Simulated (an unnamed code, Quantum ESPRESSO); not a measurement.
# NaSbSe3 (Pm-3m): zone-centre phonons, part 2 of 3

Which modes does NaSbSe3 (Pm-3m) have at the zone centre?

Quantum ESPRESSO 8.0 development, patched; DFT LDA, scalar-relativistic, plane waves, PseudoDojo norm-conserving pseudopotentials.

So far. Step 2 (A probe with smearing): No gap opens on this mesh, so smearing is kept; the start stands at -1.9 GPa. Step 4 (Ground state): The cell stands at 0.001 GPa, close enough for phonons. The relaxed cell has a = 5.246 Å (conventional setting).

The structure was built from a prototype and need not be the compound's stable phase.

## Step 5: Zone-centre response

At q = 0 one unit cell holds all displacements; symmetry groups them into irreducible representations that are solved one by one. With smeared occupations no response to a homogeneous field can be asked.

ph.in

```
phonons
 &inputph
    prefix='x',
    outdir='./tmp',
    fildyn='g.dyn',
    tr2_ph=1.0d-18,
    alpha_mix(1)=0.4,
    nmix_ph=8,
 /
0.000000000000 0.000000000000 0.000000000000
```

Launch:

```
$ OMP_NUM_THREADS=1 mpirun -n 4 ph.x -nk 4 -in ph.in > ph.out
```

What it wrote:

```text
[banners, grids, parts of the stress and lines that vanish by symmetry left out]
[banner, memory and clock lines left out]
Program PHONON v.8.0dev

     Dynamical matrices for q-points given in input
     (   1q-points):
       N         xq(1)         xq(2)         xq(3)
       1   0.000000000   0.000000000   0.000000000

     ./tmp/x.save/

     IMPORTANT: XC functional enforced from input :
     Exchange-correlation= PW
                           (   1   4   0   0   0   0   0)
     Any further DFT definition will be discarded
     Please, verify this is what you really want

     G-vector sticks info

     Reading collected, re-writing distributed wavefunctions in ./tmp/

     Number and degeneracy of irreps per q-point
       N         xq(1)         xq(2)         xq(3)   N irreps
       1   0.000000000   0.000000000   0.000000000       5
        3   3   3   3   3

     Calculation of q =    0.0000000   0.0000000   0.0000000

     phonons

     bravais-lattice index     =            1
     lattice parameter (alat)  =       9.9136  a.u.
     unit-cell volume          =     974.3021 (a.u.)^3
     number of atoms/cell      =            5
     number of atomic types    =            3
     kinetic-energy cut-off    =      88.0000  Ry
     charge density cut-off    =     352.0000  Ry
     convergence threshold     =      1.0E-18
     beta                      =       0.4000
     number of iterations used =            8
     Exchange-correlation= PW
                           (   1   4   0   0   0   0   0)

     celldm(1)=    9.91360  celldm(2)=    0.00000  celldm(3)=    0.00000
     celldm(4)=    0.00000  celldm(5)=    0.00000  celldm(6)=    0.00000

     crystal axes: (cart. coord. in units of alat)
               a(1) = (  1.0000  0.0000  0.0000 )
               a(2) = (  0.0000  1.0000  0.0000 )
               a(3) = (  0.0000  0.0000  1.0000 )

     reciprocal axes: (cart. coord. in units 2 pi/alat)
               b(1) = (  1.0000  0.0000  0.0000 )
               b(2) = (  0.0000  1.0000  0.0000 )
               b(3) = (  0.0000  0.0000  1.0000 )

     Atoms inside the unit cell:

     Cartesian axes

     site n.  atom      mass           positions (alat units)
        1  Na     22.9898   tau(    1) = (    0.00000    0.00000    0.00000  )
        2  Sb    121.7600   tau(    2) = (    0.50000    0.50000    0.50000  )
        3  Se     78.9710   tau(    3) = (    0.50000    0.50000    0.00000  )
        4  Se     78.9710   tau(    4) = (    0.50000    0.00000    0.50000  )
        5  Se     78.9710   tau(    5) = (    0.00000    0.50000    0.50000  )

     Computing dynamical matrix for
                    q = (   0.0000000   0.0000000   0.0000000 )

     49 Sym.Ops. (with q -> -q+G )

     G cutoff =  876.2849  ( 108767 G-vectors)     FFT grid: ( 60, 60, 60)

     number of k points=    20  Marzari-Vanderbilt smearing, width (Ry)=  0.0200
                       cart. coord. in units 2pi/alat
        k(    1) = (   0.0000000   0.0000000   0.0000000), wk =   0.0092593
        k(    2) = (   0.0000000   0.0000000   0.1666667), wk =   0.0555556
        k(    3) = (   0.0000000   0.0000000   0.3333333), wk =   0.0555556
        [... further k-points left out ...]

     PseudoPot. # 1 for Na read from file:
     ./pseudo/Na.upf
     Pseudo is Norm-conserving, Zval =  9.0
     Using radial grid of 1968 points,  4 beta functions with:
                l(1) =   0
                l(2) =   0
                l(3) =   1
                l(4) =   1

     PseudoPot. # 2 for Sb read from file:
     ./pseudo/Sb.upf
     Pseudo is Norm-conserving + core correction, Zval = 15.0
     Using radial grid of 1416 points,  6 beta functions with:
                l(1) =   0
                l(2) =   0
                l(3) =   1
                l(4) =   1
                l(5) =   2
                l(6) =   2

     PseudoPot. # 3 for Se read from file:
     ./pseudo/Se.upf
     Pseudo is Norm-conserving + core correction, Zval = 16.0
     Using radial grid of 1198 points,  6 beta functions with:
                l(1) =   0
                l(2) =   0
                l(3) =   1
                l(4) =   1
                l(5) =   2
                l(6) =   2

     Mode symmetry, O_h (m-3m)  point group:

     Atomic displacements:
     There are    5 irreducible representations

     Representation     1      3 modes -  To be done

     Representation     2      3 modes -  To be done

     Representation     3      3 modes -  To be done

     Representation     4      3 modes -  To be done

     Representation     5      3 modes -  To be done

     Alpha used in Ewald sum =   2.8000

     Representation #   1 modes #   1   2   3

     Self-consistent Calculation

     The passes end when |ddv_scf|^2 is under  2.6E-20 (on this mesh; tr2_ph alone asks  1.0E-18)
      iter #   1   av.it.:   9.2
      thresh= 1.000E-02 alpha_mix =  0.400 |ddv_scf|^2 =  1.281E-06
      iter #   2   av.it.:  15.8
      thresh= 1.132E-04 alpha_mix =  0.400 |ddv_scf|^2 =  7.465E-08
      iter #   3   av.it.:  16.0
      thresh= 2.732E-05 alpha_mix =  0.400 |ddv_scf|^2 =  1.566E-09
      iter #   4   av.it.:  16.5
      thresh= 3.957E-06 alpha_mix =  0.400 |ddv_scf|^2 =  1.708E-10
      iter #   5   av.it.:  16.2
      thresh= 1.307E-06 alpha_mix =  0.400 |ddv_scf|^2 =  9.810E-12
      iter #   6   av.it.:  16.2
      thresh= 3.132E-07 alpha_mix =  0.400 |ddv_scf|^2 =  2.786E-13
      iter #   7   av.it.:  16.4
      thresh= 5.279E-08 alpha_mix =  0.400 |ddv_scf|^2 =  8.165E-15
      iter #   8   av.it.:  16.7
      thresh= 9.036E-09 alpha_mix =  0.400 |ddv_scf|^2 =  8.458E-16
      iter #   9   av.it.:  17.1
      thresh= 2.908E-09 alpha_mix =  0.400 |ddv_scf|^2 =  3.065E-17
      iter #  10   av.it.:  16.8
      thresh= 5.536E-10 alpha_mix =  0.400 |ddv_scf|^2 =  1.813E-19
      iter #  11   av.it.:  16.6
      thresh= 4.257E-11 alpha_mix =  0.400 |ddv_scf|^2 =  2.526E-20

     End of self-consistent calculation

     Convergence has been achieved

     Representation #   2 modes #   4   5   6

     Self-consistent Calculation

     The passes end when |ddv_scf|^2 is under  2.6E-20 (on this mesh; tr2_ph alone asks  1.0E-18)
      iter #   1   av.it.:   7.7
      thresh= 1.000E-02 alpha_mix =  0.400 |ddv_scf|^2 =  1.118E-06
      iter #   2   av.it.:  15.2
      thresh= 1.057E-04 alpha_mix =  0.400 |ddv_scf|^2 =  6.790E-08
      iter #   3   av.it.:  15.6
      thresh= 2.606E-05 alpha_mix =  0.400 |ddv_scf|^2 =  9.739E-10
[...]
End of self-consistent calculation

     Convergence has been achieved

     Representation #   3 modes #   7   8   9

     Self-consistent Calculation

     The passes end when |ddv_scf|^2 is under  2.6E-20 (on this mesh; tr2_ph alone asks  1.0E-18)
[...]
End of self-consistent calculation

     Convergence has been achieved

     Representation #   4 modes #  10  11  12

     Self-consistent Calculation

     The passes end when |ddv_scf|^2 is under  2.6E-20 (on this mesh; tr2_ph alone asks  1.0E-18)
[...]
End of self-consistent calculation

     Convergence has been achieved

     Representation #   5 modes #  13  14  15

     Self-consistent Calculation

     The passes end when |ddv_scf|^2 is under  2.6E-20 (on this mesh; tr2_ph alone asks  1.0E-18)
[...]
iter #   4   av.it.:  16.3
      thresh= 2.343E-06 alpha_mix =  0.400 |ddv_scf|^2 =  1.917E-12
      iter #   5   av.it.:  16.2
      thresh= 1.384E-07 alpha_mix =  0.400 |ddv_scf|^2 =  2.956E-13
      iter #   6   av.it.:  16.4
      thresh= 5.437E-08 alpha_mix =  0.400 |ddv_scf|^2 =  6.953E-15
      iter #   7   av.it.:  16.9
      thresh= 8.339E-09 alpha_mix =  0.400 |ddv_scf|^2 =  7.357E-17
      iter #   8   av.it.:  16.4
      thresh= 8.577E-10 alpha_mix =  0.400 |ddv_scf|^2 =  8.369E-18
      iter #   9   av.it.:  17.0
      thresh= 2.893E-10 alpha_mix =  0.400 |ddv_scf|^2 =  8.071E-20
      iter #  10   av.it.:  17.1
      thresh= 2.841E-11 alpha_mix =  0.400 |ddv_scf|^2 =  2.466E-22

     End of self-consistent calculation

     Convergence has been achieved

     Number of q in the star =    1
     List of q in the star:
          1   0.000000000   0.000000000   0.000000000

     Diagonalizing the dynamical matrix

     q = (    0.000000000   0.000000000   0.000000000 )

 **************************************************************************
     freq (    1) =      -2.589931 [THz] =     -86.390795 [cm-1]
     freq (    2) =      -2.589931 [THz] =     -86.390795 [cm-1]
     freq (    3) =      -2.589931 [THz] =     -86.390795 [cm-1]
     freq (    4) =      -1.546694 [THz] =     -51.592162 [cm-1]
     freq (    5) =      -1.546694 [THz] =     -51.592162 [cm-1]
     freq (    6) =      -1.546694 [THz] =     -51.592162 [cm-1]
     freq (    7) =      -1.346381 [THz] =     -44.910439 [cm-1]
     freq (    8) =      -1.346381 [THz] =     -44.910439 [cm-1]
     freq (    9) =      -1.346381 [THz] =     -44.910439 [cm-1]
     freq (   10) =       0.193063 [THz] =       6.439886 [cm-1]
     freq (   11) =       0.193063 [THz] =       6.439886 [cm-1]
     freq (   12) =       0.193063 [THz] =       6.439886 [cm-1]
     freq (   13) =       5.169606 [THz] =     172.439506 [cm-1]
     freq (   14) =       5.169606 [THz] =     172.439506 [cm-1]
     freq (   15) =       5.169606 [THz] =     172.439506 [cm-1]
 **************************************************************************

     Mode symmetry, O_h (m-3m)  point group:

     freq (   1-   3) =        -86.4  [cm-1]   --> T_1u G_15  G_4- I
     freq (   4-   6) =        -51.6  [cm-1]   --> T_2u G_25  G_5-
     freq (   7-   9) =        -44.9  [cm-1]   --> T_1u G_15  G_4- I
     freq (  10-  12) =          6.4  [cm-1]   --> T_1u G_15  G_4- I
     freq (  13-  15) =        172.4  [cm-1]   --> T_1u G_15  G_4- I
```

Hardware: 4 MPI ranks of Intel Xeon Platinum 8488C (Sapphire Rapids), shared host.

This step gave:

- largest acoustic frequency at the zone centre before the sum rule: 6.44 cm⁻¹
- highest optical zone-centre mode (no LO-TO term): 172.4 cm⁻¹
- lowest optical zone-centre mode: -86.39 cm⁻¹

The acoustic modes at Γ come out as far as 6.4 cm⁻¹ from zero, where they should vanish, a small numerical error. The lowest optical mode is imaginary, 86i cm⁻¹, an instability at this level and on this k mesh.

## Step 6: Zone-centre analysis

A rigid shift of the crystal must cost nothing, but grids and finite bases break this; the acoustic sum rule is imposed before the matrix is diagonalised again.

dynmat.in

```
 &input
    fildyn='g.dyn',
    asr='simple',
    fileig='dynmat.eig',
 /
```

Launch:

```
$ dynmat.x -in dynmat.in > dynmat.out
```

What it wrote:

```text
[banner, memory and clock lines left out]
Program DYNMAT v.8.0dev

     Reading Dynamical Matrix from file g.dyn
     ...Force constants read
     ...epsilon and Z* not read (not found on file)
     A direction for q was not specified:TO-LO splitting will be absent

     Polarizability (A^3 units)
     multiply by 1.000000 for Clausius-Mossotti correction (not under assume_isolated = 'mt')
         0.000000    0.000000    0.000000
         0.000000    0.000000    0.000000
         0.000000    0.000000    0.000000

     IR activities are in (D/A)^2/amu units

# mode   [cm-1]    [THz]      IR
    1    -87.32   -2.6179    0.0000
    2    -87.32   -2.6179    0.0000
    3    -87.32   -2.6179    0.0000
    4    -51.59   -1.5467    0.0000
    5    -51.59   -1.5467    0.0000
    6    -51.59   -1.5467    0.0000
    7    -48.67   -1.4590    0.0000
    8    -48.67   -1.4590    0.0000
    9    -48.67   -1.4590    0.0000
   10     -0.00   -0.0000    0.0000
   11      0.00    0.0000    0.0000
   12      0.00    0.0000    0.0000
   13    172.43    5.1692    0.0000
   14    172.43    5.1692    0.0000
   15    172.43    5.1692    0.0000

[end of the log left out, with the tail of the file of modes that dynmat.x writes under the same name]
```

Read from the output:

```yaml
lowest_optical_zone_centre_mode: -87.32 cm⁻¹
```

Unit eigenvectors of the mass-weighted matrix after the sum rule; no LO-TO term. The modes at Γ (shares of kinetic energy by element, %) (negative means imaginary):

```csv
mode,frequency (cm⁻¹),Na %,Sb %,Se %
1,-87.3,31,19,49
2,-87.3,31,19,49
3,-87.3,31,19,49
4,-51.6,0,0,100
5,-51.6,0,0,100
6,-51.6,0,0,100
7,-48.7,63,25,13
8,-48.7,63,25,13
9,-48.7,63,25,13
10,0.0,6,32,62
11,0.0,6,32,62
12,0.0,6,32,62
13,172.4,0,24,76
14,172.4,0,24,76
15,172.4,0,24,76
```

Displacements in mode 3 (-87.3 cm⁻¹), the largest set to 1:
```
Na1  1.00  0.40  0.00
Sb2  0.34  0.14  0.00
Se3 -0.47 -0.19  0.00
Se4 -0.47  0.05  0.00
Se5  0.13 -0.19  0.00
```

Displacements in mode 14 (172.4 cm⁻¹), the largest set to 1:
```
Na1  0.00  0.00 -0.04
Sb2  0.00  0.00 -0.46
Se3  0.00  0.00  1.00
Se4  0.00  0.00 -0.14
Se5  0.00  0.00 -0.14
```

The rule also moves an optical mode by 3.8 cm⁻¹.

## Step 7: Sum rules set otherwise (asr crystal)

The rule can be imposed in more than one way; the choices should agree where the raw error is small.

dynmat.in

```
 &input
    fildyn='g.dyn',
    asr='crystal',
    fileig='dynmat.eig',
 /
```

Launch:

```
$ dynmat.x -in dynmat.in > dynmat.out
```

What it wrote:

```text
[banner, memory and clock lines left out]
Program DYNMAT v.8.0dev

     Reading Dynamical Matrix from file g.dyn
     ...Force constants read
     ...epsilon and Z* not read (not found on file)
     Acoustic Sum Rule: || Z*(ASR) - Z*(orig)|| =    0.000000E+00
     Acoustic Sum Rule: ||dyn(ASR) - dyn(orig)||=    9.933158E-04
     A direction for q was not specified:TO-LO splitting will be absent

     Polarizability (A^3 units)
     multiply by 1.000000 for Clausius-Mossotti correction (not under assume_isolated = 'mt')
         0.000000    0.000000    0.000000
         0.000000    0.000000    0.000000
         0.000000    0.000000    0.000000

     IR activities are in (D/A)^2/amu units

# mode   [cm-1]    [THz]      IR
    1    -86.56   -2.5950    0.0000
    2    -86.56   -2.5950    0.0000
    3    -86.56   -2.5950    0.0000
    4    -51.59   -1.5467    0.0000
    5    -51.59   -1.5467    0.0000
    6    -51.59   -1.5467    0.0000
    7    -46.07   -1.3812    0.0000
    8    -46.07   -1.3812    0.0000
    9    -46.07   -1.3812    0.0000
   10     -0.00   -0.0000    0.0000
   11     -0.00   -0.0000    0.0000
   12     -0.00   -0.0000    0.0000
   13    172.44    5.1696    0.0000
   14    172.44    5.1696    0.0000
   15    172.44    5.1696    0.0000

[end of the log left out, with the tail of the file of modes that dynmat.x writes under the same name]
```

Numbers from this step:

```
lowest optical zone-centre mode : -86.56 cm⁻¹
```

Zone-centre frequencies as printed; negative means imaginary. Modes:

```
mode  frequency (cm⁻¹)
   1            -86.56
   2            -86.56
   3            -86.56
   4            -51.59
   5            -51.59
   6            -51.59
   7            -46.07
   8            -46.07
   9            -46.07
  10                 0
  11                 0
  12                 0
  13             172.4
  14             172.4
  15             172.4
```

Against the first rule no mode moves by more than 2.7 cm⁻¹.

## Step 8: Sum rules set otherwise: a sum rule for molecules or wires on a crystal

This rule also removes rotations, which suits molecules and not a crystal; it is tried to see the harm.

dynmat.in

```
 &input
    fildyn='g.dyn',
    asr='zero-dim',
    fileig='dynmat.eig',
 /
```

Launch:

```
$ dynmat.x -in dynmat.in > dynmat.out
```

What it wrote:

```text
[banner, memory and clock lines left out]
Program DYNMAT v.8.0dev

     Reading Dynamical Matrix from file g.dyn
     ...Force constants read
     ...epsilon and Z* not read (not found on file)
     Warning: this looks like a crystal, not a molecule in a box: use asr = 'crystal'
     Acoustic Sum Rule: || Z*(ASR) - Z*(orig)|| =    0.000000E+00
     Acoustic Sum Rule: ||dyn(ASR) - dyn(orig)||=    6.502882E-02
     A direction for q was not specified:TO-LO splitting will be absent

     Polarizability (A^3 units)
     multiply by 1.000000 for Clausius-Mossotti correction (not under assume_isolated = 'mt')
         0.000000    0.000000    0.000000
         0.000000    0.000000    0.000000
         0.000000    0.000000    0.000000

     IR activities are in (D/A)^2/amu units

# mode   [cm-1]    [THz]      IR
    1    -97.35   -2.9186    0.0000
    2    -97.35   -2.9186    0.0000
    3    -86.56   -2.5950    0.0000
    4    -52.24   -1.5661    0.0000
    5    -52.24   -1.5661    0.0000
    6    -46.07   -1.3812    0.0000
    7     -0.00   -0.0000    0.0000
    8      0.00    0.0000    0.0000
    9      0.00    0.0000    0.0000
   10      0.00    0.0000    0.0000
   11      0.00    0.0000    0.0000
   12      0.00    0.0000    0.0000
   13    169.63    5.0854    0.0000
   14    169.63    5.0854    0.0000
   15    172.44    5.1696    0.0000

[end of the log left out, with the tail of the file of modes that dynmat.x writes under the same name]
```

The run ended normally, but on settings that are not sound.

The fault: a sum rule for molecules or wires on a crystal; 3 optical modes are projected out to zero frequency, as if they were rotations.

For a crystal the rule has to be 'simple' or 'crystal'.

Zone-centre frequencies as printed; negative means imaginary. Modes:

| mode | frequency (cm⁻¹) |
| --- | --- |
| 1 | -97.35 |
| 2 | -97.35 |
| 3 | -86.56 |
| 4 | -52.24 |
| 5 | -52.24 |
| 6 | -46.07 |
| 7 | 0 |
| 8 | 0 |
| 9 | 0 |
| 10 | 0 |
| 11 | 0 |
| 12 | 0 |
| 13 | 169.6 |
| 14 | 169.6 |
| 15 | 172.4 |

[end of part 2 of 3]

[Host names and launcher messages were left out of these logs when they were recorded.]

[Logs are printed without paths, hosts, clocks, repeated set-up lines and the standing remarks that a program may print on its own settings, such as how far it seeks lower states.]

[Hosts, paths, dates, database ids (printed as entryN), source tags and the programs' standing remarks are cut or masked in the printed files.]
